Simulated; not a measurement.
**Lu chain started as a dimerised line: period, moment and channels by functional**

Wanted: the relaxed geometry and the open channels of the Lu chain started as a dimerised line, by several methods.

Program: an electronic-structure code. Level of theory: DFT PBE, plane waves, PAW; relaxation of a chain's period, in the first sound run; inputs show where later runs differ. Results are calculated unless marked as measured.

This is a report of a sequence of runs, with most program output left out.

## Step 1: Starting point

The cell holds 2 atoms: 2 Lu. Its edges and angles: a = 7.500 Å, b = 7.500 Å, c = 7.106 Å, α = 90.0°, β = 90.0°, γ = 90.0°. Vacuum lies along a and b. The structure's axis is c.

## Step 2: The relaxed wire, level PBE, cutoff 420 eV

Band widths follow the bond lengths, so the chain is relaxed first. The atoms and the third cell vector are free; the box across stays fixed as vacuum. Moments are seeded so that a magnetic state can form if it lies lower. A Fermi-Dirac smearing is set since the result may be a metal. The pressure printed is a third of the stress's trace over the whole box, vacuum included; only the stress along the axis is relaxed.

Input file input.yaml:

```yaml
crystal:
  lattice:
    - [7.5, 0.0, 0.0]
    - [0.0, 7.5, 0.0]
    - [0.0, 0.0, 7.106]
  atoms:
    - { symbol: Lu, position: [0.5, 0.5, 0.0], spin: 0.5 }
    - { symbol: Lu, position: [0.5, 0.5, 0.45], spin: 0.5 }
magnetization:
  spin_polarized: true
kpoints:
  mp_grid: { grid: [1, 1, 12] }
scf:
  occupations: { method: fermi_dirac, width: 0.05 }
hamiltonian:
  xc: pbe
relax:
  cell: { fix: [a, b, alpha, beta, gamma] }
  max_steps: 60
```

Launch:

```console
dft run input.yaml --threads 4 --pin off --max-ram 8192MiB --backend cpu --events-out ev --progress --plain --runs-dir out
```

Elapsed: 34 s, on 4 threads of Arm Neoverse V2, shared host; peak memory 0.75 GiB.

The steps of the relaxation:

```tsv
step	energy less that of the first step (eV)	largest force component (eV/Å)	pressure (GPa)	volume (Å³)
1	0.0000	0.2129	-0.39	399.71
2	-0.0144	0.1669	-0.37	396.19
3	-0.0683	0.1067	-0.28	376.64
4	-0.0708	0.0515	-0.15	357.04
5	-0.0789	0.0306	-0.26	368.17
6	-0.0794	0.0297	-0.23	366.56
7	-0.0795	0.0037	-0.23	366.33
8*	-0.0786	0.0035	-0.24	366.33
```

Relaxation steps marked * repeat the geometry before them on a plane-wave basis chosen anew for their cell, so energy and pressure can jump there.

Forces are held to the 16 operations that the run works with; a distortion that breaks them can't arise in this run.

```tsv
cell as run	before	after	change
c (Å)	7.106	6.513	-8.4 %
```

The atoms that moved most (Å, along periodic axes as changes of fractional coordinates times the final cell, across vacuum about the mean position):

```tsv
atom	dx	dy	dz	length
Lu1	0.000	0.000	-0.026	0.026
Lu2	0.000	0.000	0.026	0.026
```

The relaxed structure:

```xyz
2
Lattice="7.5000 0.0000 0.0000 0.0000 7.5000 0.0000 0.0000 0.0000 6.5126" Properties=species:S:1:pos:R:3
Lu    3.7500    3.7500   -0.0258
Lu    3.7500    3.7500    2.9564
```

This step gave:

```
energy at zero smearing    : -29458.8114 eV
total moment               : 2.593 μB
absolute moment            : 2.617 μB
cell length along the wire : 6.513 Å
```

Site moment by atom:

```tsv
atom	site moment (μB)
Lu1	0.558
Lu2	0.558
```

The cell's length comes to 6.513 Å with an absolute moment of 2.62 μB a cell.

## Step 3: The wire at its relaxed period, level PBE, k-mesh 1×1×13

This step: DFT PBE, plane waves, PAW; channels and complex bands of a perfect chain.

At the relaxed period the Bloch states of the perfect chain are found at each energy: those that move forward count the open channels, and those that decay describe how a disturbance dies away inside the wire itself. An energy step of 0.035 eV is under the 0.039 eV that the program asks for its thermal average at 300 K.

Input file input.yaml:

```yaml
crystal:
  lattice:
    - [7.5, 0.0, 0.0]
    - [0.0, 7.5, 0.0]
    - [0.0, 0.0, 6.5125835258]
  atoms:
    - { symbol: Lu, position: [0.5, 0.5, 0.996045166], spin: 0.56 }
    - { symbol: Lu, position: [0.5, 0.5, 0.453954834], spin: 0.56 }
magnetization:
  spin_polarized: true
kpoints:
  mp_grid: { grid: [1, 1, 13] }
  band_path: { path: ["Γ", Z], npoints: 60 }
scf:
  occupations: { method: fermi_dirac, width: 0.05 }
hamiltonian:
  xc: pbe
output:
  transmission:
    e_range: [-2, 2]
    de: 0.035
    kmesh: [1, 1]
    reduced_basis: true
    leads: [[0, 0]]
  dos: { projected: true, e_range: [-6, 4] }
  write_potential: true
  write_density: true
  volumetric_format: npy
  elf: true
```

Run time: 52 s. Hardware: 4 threads; peak memory 0.93 GiB; 3.1 min of CPU time.

Numbers from this step:

```yaml
energy_at_zero_smearing: -29458.8126 eV
total_moment: 2.625 μB
absolute_moment: 2.649 μB
channels_at_the_energy_nearest_the_fermi_level_spin_up: 2
channels_at_the_energy_nearest_the_fermi_level_spin_down: 1
conductance_of_the_lead_as_this_run_defines_it: 1.494 G₀
band_gap: 0 eV
```

Table of open channels of the lead by energy, zero at the Fermi level:

```tsv
energy (eV)	spin up	spin down
-2.00	1	1
-1.90	1	1
-1.79	1	1
-1.69	1	0
-1.58	1	0
-1.48	1	1
-1.37	1	1
-1.23	1	1
-1.12	1	1
-1.02	1	1
-0.92	1	1
-0.81	1	1
-0.70	1	1
-0.60	3	1
-0.49	3	1
-0.39	3	1
-0.28	2	1
-0.18	0	1
-0.07	2	1
-0.01	2	1
0.07	2	1
0.17	2	1
0.28	1	0
0.38	1	4
0.48	4	3
0.59	4	3
0.69	4	3
0.80	1	4
0.91	1	4
1.01	1	4
1.11	2	5
1.22	3	4
1.36	4	2
1.47	4	1
1.57	2	2
1.68	2	3
1.78	1	3
1.89	0	3
1.99	0	4
```

Spin up; the slowest values at each energy, most degenerate partners merged, listed up to 1.5 1/Å. Im kz of the slowest decaying states against energy, zero at the Fermi level:

```tsv
energy (eV)	decay 1 (Å⁻¹)	decay 2 (Å⁻¹)	decay 3 (Å⁻¹)	decay 4 (Å⁻¹)
-2.000	0.565	0.588	0.883	0.947
-1.790	0.525	0.550	0.847	0.914
-1.615	0.488	0.517	0.817	0.885
-1.405	0.437	0.473	0.777	0.848
-1.195	0.376	0.426	0.735	0.809
-0.985	0.298	0.373	0.690	0.767
-0.810	0.203	0.323	0.649	0.729
-0.600	0.248	0.595	0.680	0.866
-0.390	0.131	0.534	0.625	0.829
-0.215	0.0453	0.0474	0.475	0.574
-0.005	0.137	0.389	0.503	0.752
0.205	0.00687	0.142	0.273	0.416
0.415	0.0599	0.0798	0.297	0.649
0.590	0.0667	0.107	0.595	0.820
0.800	0.0420	0.0514	0.0529	0.0565
1.010	0.0309	0.0943	0.095	0.373
1.185	0.111	0.393	0.712	1.01
1.395	0.401	0.669	0.974	1.08
1.605	0.0925	0.399	0.623	0.941
1.815	0.0792	0.133	0.140	0.390
```

Spin down; the slowest values at each energy, most degenerate partners merged, listed up to 1.5 1/Å. The Im kz of the slowest decaying states by energy, zero at the Fermi level:

```tsv
energy (eV)	decay 1 (Å⁻¹)	decay 2 (Å⁻¹)	decay 3 (Å⁻¹)	decay 4 (Å⁻¹)
-2.000	0.659	0.725	0.949	1.02
-1.790	0.626	0.698	0.917	0.994
-1.615	0.0152	0.597	0.674	0.889
-1.405	0.560	0.643	0.854	0.935
-1.195	0.522	0.609	0.816	0.900
-0.985	0.481	0.573	0.776	0.863
-0.810	0.444	0.539	0.741	0.830
-0.600	0.397	0.494	0.696	0.788
-0.390	0.344	0.443	0.646	0.743
-0.215	0.292	0.392	0.601	0.702
-0.005	0.214	0.317	0.540	0.649
0.205	0.044	0.209	0.468	0.588
0.415	0.380	0.517	0.731	0.870
0.590	0.0796	0.282	0.446	0.689
0.800	0.116	0.336	0.633	0.807
1.010	0.133	0.142	0.564	0.770
1.185	0.139	0.486	0.738	1.05
1.395	0.0083	0.0465	0.137	0.280
1.605	0.0548	0.123	0.348	0.652
1.815	0.0852	0.371	0.604	0.949
```

The electronic bands at the labelled points (eV, zero at the Fermi level):

```tsv
point	up 25	up 26	up 27	up 28	down 24	down 25	down 26	down 27
Γ	-0.67	-0.33	0.20	0.39	0.21	0.35	0.35	0.46
halfway	-0.49	-0.49	0.01	0.53	-0.42	0.54	0.54	0.57
Z	-0.23	-0.23	0.47	0.47	-1.56	0.94	0.94	0.97
```

Spin density in the ca plane at fractional y = 0.500, with atoms of Lu within 0.2 Å of it.

Values in units of 1e-2 e/Å³, 11 rows by 16 columns, each cell a mean:
```
 0.0  0.1  0.1  0.1  0.1  0.1  0.1  0.0  0.0  0.0  0.0  0.0  0.0  0.0  0.0  0.0
 0.1  0.3  0.4  0.4  0.4  0.3  0.2  0.1  0.1  0.1  0.1  0.1  0.1  0.1  0.1  0.1
 0.5  1.1  1.7  1.9  1.9  1.5  0.9  0.3  0.2  0.3  0.3  0.4  0.4  0.3  0.2  0.2
 1.3  3.9  5.4  5.7  5.7  5.1  3.0  1.0  1.4  1.9  1.6  1.3  1.4  1.7  1.9  1.1
 2.3  8.5  9.7  8.6  8.8  9.9  6.5  2.9  9.5  8.2  4.3  2.9  3.1  5.2  9.7  7.7
 4.4  6.7  8.6  7.7  7.9  8.4  5.7  5.6 10.0  8.6  5.1  3.5  3.7  6.1  9.5  9.5
 2.1  7.7  9.1  8.4  8.5  9.1  5.9  2.2  6.9  6.4  3.6  2.5  2.7  4.2  7.4  5.5
 1.0  2.7  4.0  4.4  4.3  3.7  2.1  0.7  0.7  1.0  1.0  1.0  1.0  1.1  1.0  0.5
 0.3  0.7  1.1  1.3  1.3  1.0  0.6  0.3  0.1  0.2  0.2  0.2  0.2  0.2  0.1  0.1
 0.1  0.2  0.2  0.3  0.3  0.2  0.1  0.1  0.0  0.0  0.0  0.1  0.1  0.0  0.0  0.1
 0.0  0.0  0.0  0.0  0.0  0.0  0.0  0.0  0.0  0.0  0.0  0.0  0.0  0.0  0.0  0.0
```
Columns run along c (6.5 Å), rows up along a (7.5 Å). Atoms in or near the plane, at fractional coordinates: Lu at (0.00, 0.50), Lu at (0.45, 0.50).

ELF in the ca plane at fractional y = 0.500, with atoms of Lu within 0.2 Å of it. It is the smooth field of the valence electrons, not physical close to the nuclei.

Values, 11 rows by 16 columns, each cell a mean:
```
0.07 0.05 0.03 0.03 0.03 0.04 0.05 0.08 0.10 0.07 0.04 0.03 0.03 0.05 0.08 0.10
0.21 0.26 0.30 0.32 0.32 0.29 0.24 0.19 0.16 0.14 0.12 0.11 0.11 0.12 0.14 0.17
0.22 0.40 0.61 0.69 0.68 0.55 0.33 0.19 0.17 0.24 0.33 0.37 0.37 0.31 0.21 0.16
0.15 0.21 0.45 0.69 0.63 0.35 0.18 0.15 0.13 0.17 0.37 0.58 0.54 0.29 0.14 0.14
0.77 0.61 0.29 0.32 0.29 0.37 0.68 0.77 0.70 0.38 0.23 0.53 0.43 0.21 0.50 0.75
0.84 0.81 0.37 0.17 0.18 0.53 0.85 0.84 0.84 0.55 0.21 0.47 0.36 0.24 0.70 0.85
0.60 0.44 0.28 0.44 0.38 0.31 0.50 0.61 0.52 0.28 0.26 0.56 0.47 0.21 0.35 0.58
0.11 0.25 0.54 0.73 0.69 0.44 0.19 0.10 0.10 0.20 0.40 0.55 0.52 0.33 0.15 0.09
0.25 0.41 0.56 0.62 0.61 0.52 0.35 0.22 0.19 0.23 0.27 0.28 0.28 0.26 0.21 0.19
0.16 0.18 0.19 0.20 0.19 0.19 0.18 0.16 0.14 0.11 0.08 0.07 0.07 0.09 0.12 0.15
0.05 0.03 0.01 0.01 0.01 0.02 0.03 0.06 0.09 0.06 0.03 0.02 0.02 0.04 0.08 0.09
```
Columns run along c (6.5 Å), rows up along a (7.5 Å). Atoms in or near the plane, at fractional coordinates: Lu at (0.00, 0.50), Lu at (0.45, 0.50).

Valence density in the ca plane at fractional y = 0.500, with atoms of Lu within 0.2 Å of it. It is the smooth field of the valence electrons, not physical close to the nuclei.

Ten steps, logarithmic in the rise over the least value, from '_' (0 e/Å³) to '@' (39 e/Å³), each cell a mean:
```
____________________________________
____________________________________
____________________________________
____________________________________
____________________________________
____________________________________
____________________________________
--::..______..------..__________..--
##++::..__..--**##**--..______..==##
@@##--..__..++%%@@%%==..______::**@@
@@**--..__..==%%@@##==..______::++%%
++==..____..::==++==::________..--++
....__________......____________....
____________________________________
____________________________________
____________________________________
____________________________________
____________________________________
____________________________________
____________________________________
```
Columns run along c (6.5 Å), rows up along a (7.5 Å). Atoms in or near the plane, at fractional coordinates: Lu at (0.00, 0.50), Lu at (0.45, 0.50).

By hand: the program gives 2.0584 × 10^14 S/m² over the cell's cross-section of 56.25 Å² = 5.625 × 10^-19 m², so one cell conducts 1.158 × 10^-4 S. Divided by G0 = 2e²/h = 7.748 × 10^-5 S this is 1.49 G0, a resistance of 8.64 kΩ.

At the computed energy nearest the Fermi level there are 2 spin-up and 1 spin-down channels, and the thermal average gives 1.49 G₀.

## Step 4: The relaxed wire

This step: DFT RPBE, plane waves, PAW; relaxation of a chain's period.

The relaxation is repeated under another functional. RPBE strengthens the exchange enhancement and tends to longer, weaker bonds than PBE.

input.yaml, the sections that differ from step 3:

```yaml
crystal:
  lattice:
    - [7.5, 0.0, 0.0]
    - [0.0, 7.5, 0.0]
    - [0.0, 0.0, 7.106]
  atoms:
    - { symbol: Lu, position: [0.5, 0.5, 0.0], spin: 0.5 }
    - { symbol: Lu, position: [0.5, 0.5, 0.45], spin: 0.5 }
kpoints:
  mp_grid: { grid: [1, 1, 12] }
hamiltonian:
  xc: rpbe
relax:
  cell: { fix: [a, b, alpha, beta, gamma] }
  max_steps: 60
# magnetization, scf: as in step 3
# output: removed
```

Elapsed: 34 s, on 4 threads; peak memory 0.75 GiB.

Relaxation path:

```tsv
step	energy less that of the first step (eV)	largest force component (eV/Å)	pressure (GPa)	volume (Å³)
1	0.0000	0.2349	-0.32	399.71
2	-0.0094	0.1636	-0.30	397.72
3	-0.0255	0.0713	-0.26	389.06
4	-0.0301	0.2658	-0.14	375.72
5	-0.0375	0.0725	-0.21	378.38
6	-0.0386	0.0115	-0.19	374.88
7	-0.0387	0.0001	-0.20	376.29
8*	-0.0379	0.0003	-0.21	376.29
```

Relaxation steps marked * repeat the geometry before them on a plane-wave basis chosen anew for their cell, so energy and pressure can jump there.

Forces are held to the 16 operations that the run works with; a distortion that breaks them can't arise in this run.

```tsv
cell as run	before	after	change
c (Å)	7.106	6.690	-5.9 %
```

The relaxed structure:

```xyz
2
Lattice="7.5000 0.0000 0.0000 0.0000 7.5000 0.0000 0.0000 0.0000 6.6897" Properties=species:S:1:pos:R:3
Lu    3.7500    3.7500   -0.0027
Lu    3.7500    3.7500    3.0130
```

The cell's length comes to 6.690 Å, +2.7 % against the first run, with an absolute moment of 2.54 μB a cell.

## Step 5: The perfect wire, level RPBE, k-mesh 1×1×12

This step: DFT RPBE, plane waves, PAW; channels and complex bands of a perfect chain.

The channels are counted again under RPBE, at the period that it gave.

Input file input.yaml:

```yaml
crystal:
  lattice:
    - [7.5, 0.0, 0.0]
    - [0.0, 7.5, 0.0]
    - [0.0, 0.0, 6.6896723867]
  atoms:
    - { symbol: Lu, position: [0.5, 0.5, 0.999601241], spin: 0.54 }
    - { symbol: Lu, position: [0.5, 0.5, 0.450398759], spin: 0.54 }
magnetization:
  spin_polarized: true
kpoints:
  mp_grid: { grid: [1, 1, 12] }
  band_path: { path: ["Γ", Z], npoints: 60 }
scf:
  occupations: { method: fermi_dirac, width: 0.05 }
hamiltonian:
  xc: rpbe
output:
  transmission:
    e_range: [-2, 2]
    de: 0.035
    kmesh: [1, 1]
    reduced_basis: true
    leads: [[0, 0]]
  dos: { projected: true, e_range: [-6, 4] }
```

It took 50 s on 4 threads; peak memory 0.94 GiB; 3 min of CPU time.

Table of open channels of the lead by energy, zero at the Fermi level:

```tsv
energy (eV)	spin up	spin down
-2.000	1	1
-1.895	1	1
-1.790	1	1
-1.685	1	0
-1.615	1	0
-1.510	1	1
-1.405	1	1
-1.300	1	1
-1.195	1	1
-1.090	1	1
-0.985	1	1
-0.915	1	1
-0.810	1	1
-0.705	1	1
-0.600	3	1
-0.495	3	1
-0.390	3	1
-0.285	1	1
-0.215	0	1
-0.110	0	1
-0.005	2	1
0.100	2	1
0.205	1	1
0.310	1	0
0.415	1	1
0.485	2	3
0.590	3	3
0.695	4	3
0.800	4	3
0.905	2	4
1.010	1	2
1.115	2	5
1.185	2	5
1.290	3	4
1.395	2	0
1.500	2	2
1.605	2	2
1.710	1	3
1.815	0	4
1.885	0	4
```

At the computed energy nearest the Fermi level there are 2 spin-up and 1 spin-down channels, and the thermal average gives 1.44 G₀.

## Step 6: The relaxed wire

This step: DFT PBEsol, plane waves, PAW; relaxation of a chain's period.

The relaxation is repeated under another functional. PBEsol weakens PBE's gradient terms and usually lands between LDA and PBE.

input.yaml, the sections that differ from step 5:

```yaml
crystal:
  lattice:
    - [7.5, 0.0, 0.0]
    - [0.0, 7.5, 0.0]
    - [0.0, 0.0, 7.106]
  atoms:
    - { symbol: Lu, position: [0.5, 0.5, 0.0], spin: 0.5 }
    - { symbol: Lu, position: [0.5, 0.5, 0.45], spin: 0.5 }
kpoints:
  mp_grid: { grid: [1, 1, 12] }
hamiltonian:
  xc: pbesol
relax:
  cell: { fix: [a, b, alpha, beta, gamma] }
  max_steps: 60
# magnetization, scf: as in step 5
# output: removed
```

Run time: 28 s. Hardware: 4 threads; peak memory 0.75 GiB; 1.8 min of CPU time.

Step by step:

```tsv
step	energy less that of the first step (eV)	largest force component (eV/Å)	pressure (GPa)	volume (Å³)
1	0.0000	0.2503	-0.52	399.71
2	-0.0410	0.2298	-0.55	393.22
3	-0.1304	0.2122	-0.36	373.75
4	-0.1745	0.0166	-0.23	353.86
5	-0.1746	0.0067	-0.27	356.47
6	-0.1748	0.0000	-0.25	355.48
7*	-0.1738	0.0000	-0.26	355.48
```

Relaxation steps marked * repeat the geometry before them on a plane-wave basis chosen anew for their cell, so energy and pressure can jump there.

The run keeps the 16 symmetry operations that it works with, so distortions that break them were not tested.

```tsv
cell as run	before	after	change
c (Å)	7.106	6.320	-11.1 %
```

The atoms that moved most (Å, along periodic axes as changes of fractional coordinates times the final cell, across vacuum about the mean position):

```tsv
atom	dx	dy	dz	length
Lu1	0.000	0.000	-0.046	0.046
Lu2	0.000	0.000	0.046	0.046
```

Final coordinates:

```cif
data_structure
_symmetry_space_group_name_H-M 'P 1'
_symmetry_Int_Tables_number 1
_cell_length_a 7.5000
_cell_length_b 7.5000
_cell_length_c 6.3196
_cell_angle_alpha 90.000
_cell_angle_beta 90.000
_cell_angle_gamma 90.000
_cell_volume 355.48
loop_
_atom_site_label
_atom_site_type_symbol
_atom_site_fract_x
_atom_site_fract_y
_atom_site_fract_z
_atom_site_occupancy
Lu1 Lu 0.50000 0.50000 0.99264 1
Lu2 Lu 0.50000 0.50000 0.45736 1
```

The cell's length comes to 6.320 Å, -3.0 % against the first run, with an absolute moment of 2.80 μB a cell.

## Step 7: The wire at its relaxed period, level PBEsol, k-mesh 1×1×13

This step: DFT PBEsol, plane waves, PAW; channels and complex bands of a perfect chain.

The channels are counted again under PBEsol, at the period that it gave.

Input file input.yaml:

```yaml
crystal:
  lattice:
    - [7.5, 0.0, 0.0]
    - [0.0, 7.5, 0.0]
    - [0.0, 0.0, 6.3196277998]
  atoms:
    - { symbol: Lu, position: [0.5, 0.5, 0.99264339], spin: 0.59 }
    - { symbol: Lu, position: [0.5, 0.5, 0.45735661], spin: 0.59 }
magnetization:
  spin_polarized: true
kpoints:
  mp_grid: { grid: [1, 1, 13] }
  band_path: { path: ["Γ", Z], npoints: 60 }
scf:
  occupations: { method: fermi_dirac, width: 0.05 }
hamiltonian:
  xc: pbesol
output:
  transmission:
    e_range: [-2, 2]
    de: 0.035
    kmesh: [1, 1]
    reduced_basis: true
    leads: [[0, 0]]
  dos: { projected: true, e_range: [-6, 4] }
```

Elapsed: 43 s, on 4 threads; peak memory 0.91 GiB.

At the computed energy nearest the Fermi level there are 2 spin-up and 1 spin-down channels, and the thermal average gives 1.50 G₀.

## Step 8: The relaxed wire

This step: DFT LDA, plane waves, PAW; relaxation of a chain's period.

The relaxation is repeated under another functional. LDA has no gradient terms and tends to overbind, so it marks the short end of the likely bond lengths.

input.yaml, the sections that differ from step 7:

```yaml
crystal:
  lattice:
    - [7.5, 0.0, 0.0]
    - [0.0, 7.5, 0.0]
    - [0.0, 0.0, 7.106]
  atoms:
    - { symbol: Lu, position: [0.5, 0.5, 0.0], spin: 0.5 }
    - { symbol: Lu, position: [0.5, 0.5, 0.45], spin: 0.5 }
kpoints:
  mp_grid: { grid: [1, 1, 12] }
hamiltonian:
  xc: lda
relax:
  cell: { fix: [a, b, alpha, beta, gamma] }
  max_steps: 60
# magnetization, scf: as in step 7
# output: removed
```

The job ended after 39 s (4 threads; peak memory 0.69 GiB; 2.4 min of CPU time).

Relaxation path:

```tsv
step	energy less that of the first step (eV)	largest force component (eV/Å)	pressure (GPa)	volume (Å³)
1	0.0000	0.0754	-0.60	399.71
2	-0.0520	0.0617	-0.61	391.32
3	-0.1640	0.0322	-0.51	371.82
4	-0.2300	0.0473	-0.40	352.58
5	-0.2733	0.2424	-0.58	338.81
6	-0.2980	0.4796	-0.27	319.31
7	-0.3231	0.0321	-0.32	321.98
8	-0.3233	0.0042	-0.32	321.75
9*	-0.3223	0.0042	-0.33	321.75
```

Relaxation steps marked * repeat the geometry before them on a plane-wave basis chosen anew for their cell, so energy and pressure can jump there.

Forces are held to the 16 operations that the run works with; a distortion that breaks them can't arise in this run.

```tsv
cell as run	before	after	change
c (Å)	7.106	5.720	-19.5 %
```

The atoms that moved most (Å, along periodic axes as changes of fractional coordinates times the final cell, across vacuum about the mean position):

```tsv
atom	dx	dy	dz	length
Lu1	0.000	0.000	-0.142	0.142
Lu2	0.000	0.000	0.142	0.142
```

The relaxed structure:

```cif
data_structure
_symmetry_space_group_name_H-M 'P 1'
_symmetry_Int_Tables_number 1
_cell_length_a 7.5000
_cell_length_b 7.5000
_cell_length_c 5.7200
_cell_angle_alpha 90.000
_cell_angle_beta 90.000
_cell_angle_gamma 90.000
_cell_volume 321.75
loop_
_atom_site_label
_atom_site_type_symbol
_atom_site_fract_x
_atom_site_fract_y
_atom_site_fract_z
_atom_site_occupancy
Lu1 Lu 0.50000 0.50000 0.97510 1
Lu2 Lu 0.50000 0.50000 0.47490 1
```

The cell's length comes to 5.720 Å, -12.2 % against the first run, with no moment. The two atoms stand evenly on a line, so the true period is half of it. That is -20 % against the start, more than a small adjustment.

(Continued in part 2 of 2.)

[Logs are printed without paths, hosts, clocks, repeated set-up lines and the standing remarks that a program may print on its own settings, such as how far it seeks lower states.]

[Hosts, paths, dates, database ids (printed as entryN), source tags and the programs' standing remarks are cut or masked in the printed files.]
